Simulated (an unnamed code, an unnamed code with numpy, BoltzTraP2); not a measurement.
# GeCl2 (invented, started as fluorite): deformation potentials from strained cells, part 2 of 2

Wanted: volume and shear deformation potentials of GeCl2 (invented, started as fluorite), with elastic constants from the same runs. The cell was relaxed beforehand at this level; its volume lies 16.2 % over that of the starting entry.

unnamed code; DFT LDA, scalar-relativistic, plane waves, PAW.

So far. Step 6 (Strained cell: along z, +0.5 %): At this level the gap is 2.29 eV on the k-mesh of the self-consistent run, which can miss the band edges. Step 7 (Strained cell: along z, -0.5 %): The run ends at a pressure of 0.28 GPa.

## 8. Strained cell: shear along [111], +0.5 %

A shear along [111] gives the trigonal potential and C44. The ions follow it, since the sublattices can shift against each other.

The cell differs from the one that the last finished run ended in (a 4.524 → 4.558 Å, b 4.524 → 4.558 Å, c 4.535 → 4.558 Å, α 59.9 → 59.3°, β 59.9 → 59.3°, γ 60.2 → 59.3°).

Contents of input.yaml:

```yaml
crystal:
  lattice:
    - [0.0320662871, 3.2226618549, 3.2226618549]
    - [3.2226618549, 0.0320662871, 3.2226618549]
    - [3.2226618549, 3.2226618549, 0.0320662871]
  atoms:
    - { symbol: Ge, position: [0.0, 0.0, 0.0] }
    - { symbol: Cl, position: [0.25, 0.25, 0.25] }
    - { symbol: Cl, position: [0.75, 0.75, 0.75] }
kpoints:
  mp_grid: { grid: [6, 6, 6] }
hamiltonian:
  xc: lda
scf:
  occupations: { method: gaussian, width: 0.01 }
  n_extra_bands: 6
output:
  forces: true
  stress: true
  eigenvalues: true
  eigenstates:
    kpoints:
      - [0.0, 0.212619135, 0.212619135]
      - [0.212619135, 0.0, 0.212619135]
      - [0.212619135, 0.212619135, 0.0]
      - [0.0, 0.5, 0.0]
      - [0.5, 0.0, 0.0]
      - [0.0, 0.0, 0.5]
      - [0.5, 0.5, 0.5]
  write_potential: true
  volumetric_format: npy
relax:
  adjacent_minimum: "off"
  f_tol: 0.002
  max_steps: 30
```

Run with:

```
dft run input.yaml --threads 2 --pin off --max-ram 5120MiB --backend cpu --events-out ev --progress --plain --runs-dir out
```

Numbers of over 12 decimals in the logs are rounded to 6 here.

What it wrote:

```text
[...]
k-point 31: bands = [... 10 lower, 1.5889, 2.3079, 2.3079, 4.6447, 8.8257, 8.8257, 9.4991, 13.0565, ... 2 higher]
--- Relaxed structure (3 steps of the walk, 3 accepted, 0 SCFs on fresh bases) ---
  F+E_penalty+E_count = -6305.79604774 eV   max|allowed force component| = 9.205e-5 eV/Å
  atoms:
    - { symbol: Ge, position: [0, -1.1270986999919e-19, 0] }
    - { symbol: Cl, position: [0.249346, 0.249346, 0.249346] }
    - { symbol: Cl, position: [0.750654, 0.750654, 0.750654] }
[key lines of the parts left out:]
SCF converged after 4 iterations
Free energy (F): -6305.796048 eV
Fermi energy:    5.790618 eV
P = ⅓ Tr σ = 0.0052 GPa (0.052 kbar)
```

It took 4.3 s on 2 threads of Arm Neoverse V1, shared host; peak memory 0.34 GiB.

From the run's Fermi level; bands 1 to 14 are filled. Levels at the listed points:

```tsv
k1	k2	k3	band 12 (eV)	band 13 (eV)	band 14 (eV)	band 15 (eV)	band 16 (eV)	band 17 (eV)
0	0.2126	0.2126	-2.534	-2.405	-2.364	1.111	2.494	2.541
0.2126	0	0.2126	-2.534	-2.405	-2.364	1.111	2.494	2.541
0.2126	0.2126	0	-2.534	-2.405	-2.364	1.111	2.494	2.541
0	0.5	0	-3.527	-3.502	-1.142	3.028	3.133	3.876
0.5	0	0	-3.527	-3.502	-1.142	3.028	3.133	3.876
0	0	0.5	-3.527	-3.502	-1.142	3.028	3.133	3.876
0.5	0.5	0.5	-3.483	-3.483	-1.146	3.035	3.035	3.708
```

## 9. Strained cell: shear along [111], -0.5 %

The same strain reversed: the difference of the two runs gives the linear term.

The cell differs from the one that the last finished run ended in (a 4.558 → 4.512 Å, b 4.558 → 4.512 Å, c 4.558 → 4.512 Å, α 59.3 → 60.7°, β 59.3 → 60.7°, γ 59.3 → 60.7°).

input.yaml: that of step 8 with these lines changed.

```diff
@@ -2,5 +2,5 @@
   lattice:
-    - [0.0320662871, 3.2226618549, 3.2226618549]
-    - [3.2226618549, 0.0320662871, 3.2226618549]
-    - [3.2226618549, 3.2226618549, 0.0320662871]
+    - [-0.0320662871, 3.1905955677, 3.1905955677]
+    - [3.1905955677, -0.0320662871, 3.1905955677]
+    - [3.1905955677, 3.1905955677, -0.0320662871]
   atoms:
```

What it wrote:

```text
[...]
Crystal: 3 atoms, lattice volume = 65.939 Å³
Basis set: ecut = 420 eV, 1267 PW (Γ)
Bands: 20, of which v1, the nominal top of the filled ones, is band 14 counted from 1 (13 counted from 0)
Symmetry: 12 space group operations
[...]
k-points: 32 of 216
[...]
k-point 31: bands = [... 10 lower, 1.5117, 2.2575, 2.2575, 4.6491, 8.8955, 8.8955, 9.7483, 12.9785, ... 2 higher]
--- Relaxed structure (3 steps of the walk, 3 accepted, 0 SCFs on fresh bases) ---
  F+E_penalty+E_count = -6305.79599700 eV   max|allowed force component| = 7.932e-5 eV/Å
  atoms:
    - { symbol: Ge, position: [1.573407916752056e-19, -1.1180371589902527e-19, 0] }
    - { symbol: Cl, position: [0.250745, 0.250745, 0.250745] }
    - { symbol: Cl, position: [0.749255, 0.749255, 0.749255] }
[key lines of the parts left out:]
SCF converged after 4 iterations
Free energy (F): -6305.795997 eV
Fermi energy:    5.791117 eV
P = ⅓ Tr σ = 0.0047 GPa (0.047 kbar)
```

Wall time 4.3 s (2 threads); peak memory 0.34 GiB; 8.2 s of CPU time.

From the run's Fermi level; bands 1 to 14 are filled. Levels at the listed points:

```tsv
k1	k2	k3	band 12 (eV)	band 13 (eV)	band 14 (eV)	band 15 (eV)	band 16 (eV)	band 17 (eV)
0	0.2126	0.2126	-2.534	-2.404	-2.365	1.111	2.492	2.541
0.2126	0	0.2126	-2.534	-2.404	-2.365	1.111	2.492	2.541
0.2126	0.2126	0	-2.534	-2.404	-2.365	1.111	2.492	2.541
0	0.5	0	-3.513	-3.483	-1.144	3.006	3.107	3.792
0.5	0	0	-3.513	-3.483	-1.144	3.006	3.107	3.792
0	0	0.5	-3.513	-3.483	-1.144	3.006	3.107	3.792
0.5	0.5	0.5	-3.534	-3.534	-1.142	3.104	3.104	3.957
```

## 10. Deformation potentials

Levels of different cells share no zero. Differences between bands need none; single edges are taken against the potential at the nuclei and a deep semicore band.

This step: DFT LDA, scalar-relativistic, plane waves, PAW (unnamed code with numpy post-processing).

Numbers from this step:

- bulk modulus: 55.9 GPa
- conduction volume potential: 1.998 eV, from the deepest semicore band
- valence volume potential: -0.636 eV, from the deepest semicore band
- C11: 115 GPa
- C12: 26.3 GPa
- C44: 4.6 GPa
- Ξu of the Δ valleys: 3.927 eV, Herring-Vogt Xi_u of that conduction valley
- volume deformation potential of the gap: 2.635 eV, dE_gap/dlnV
- pressure coefficient of the gap: -47.2 meV/GPa

Central differences at +-0.005; hydro per unit volume strain; trig: xy = yz = xz; mean over a degenerate set; potential at the nuclei: smooth potential under a Gaussian of 0.2 Å, mean over atoms; neither reference gives absolute potentials. Deformation, by row:

```tsv
strain	band	point	kx (Å⁻¹)	ky (Å⁻¹)	kz (Å⁻¹)	dE/d(strain), from the electrostatic potential at the nuclei (eV)	the same from the deepest semicore band (eV)	lowest branch less the mean (eV)	highest branch less the mean (eV)
hydro	conduction	Γ-X 0.43	0.417	0	0	-0.448	1.998	-	-
hydro	valence	L	-0.49	0.49	-0.49	-3.083	-0.636	-	-
zz	conduction	Γ-X 0.43	0.417	0	0	-1.757	0.692	-	-
zz	conduction	Γ-X 0.43	0	0	0.417	2.17	4.618	-	-
zz	valence	L	-0.49	0.49	-0.49	-3.081	-0.632	-	-
trig	conduction	Γ-X 0.43	0.417	0	0	-0.009	-0.01	-	-
trig	valence	L	-0.49	0.49	-0.49	0.146	0.145	-	-
trig	valence	L	-0.49	-0.49	-0.49	-0.444	-0.445	-	-
```

One per cent more volume, by uniform scaling, moves the gap of 2.26 eV by +26 meV.

## 11. Outcome

```json
{"bulk modulus": "55.9 GPa", "conduction volume potential": "1.998 eV, from the deepest semicore band", "valence volume potential": "-0.636 eV, from the deepest semicore band", "C11": "115 GPa", "C12": "26.3 GPa", "C44": "4.6 GPa", "Ξu of the Δ valleys": "3.927 eV, Herring-Vogt Xi_u of that conduction valley", "volume deformation potential of the gap": "2.635 eV, dE_gap/dlnV", "pressure coefficient of the gap": "-47.2 meV/GPa"}
```

What this shows: The gap changes by 2.63 eV per unit of uniform volume strain, and by -47 meV per GPa of hydrostatic pressure. Uniform shrinking of the cell narrows the gap. A stretch along a cube axis splits the equivalent conduction valleys, which repopulates them and changes the conductivity mass. Differences between bands need no reference. Shifts of a single edge depend on the reference, and neither one used here is absolute. Spin–orbit coupling is left out, which can shift and split bands of the heavier elements. The structure was built on a prototype and is not known to exist; its stability against other structures was not tested. A zone-centre mode is imaginary: this structure is unstable and would distort.

[Launcher and loader lines and one remark on files are left out of these logs.]

[Logs are printed without paths, hosts, clocks, repeated set-up lines and the standing remarks that a program may print on its own settings, such as how far it seeks lower states.]

[Hosts, paths, dates, database ids (printed as entryN), source tags and the programs' standing remarks are cut or masked in the printed files.]
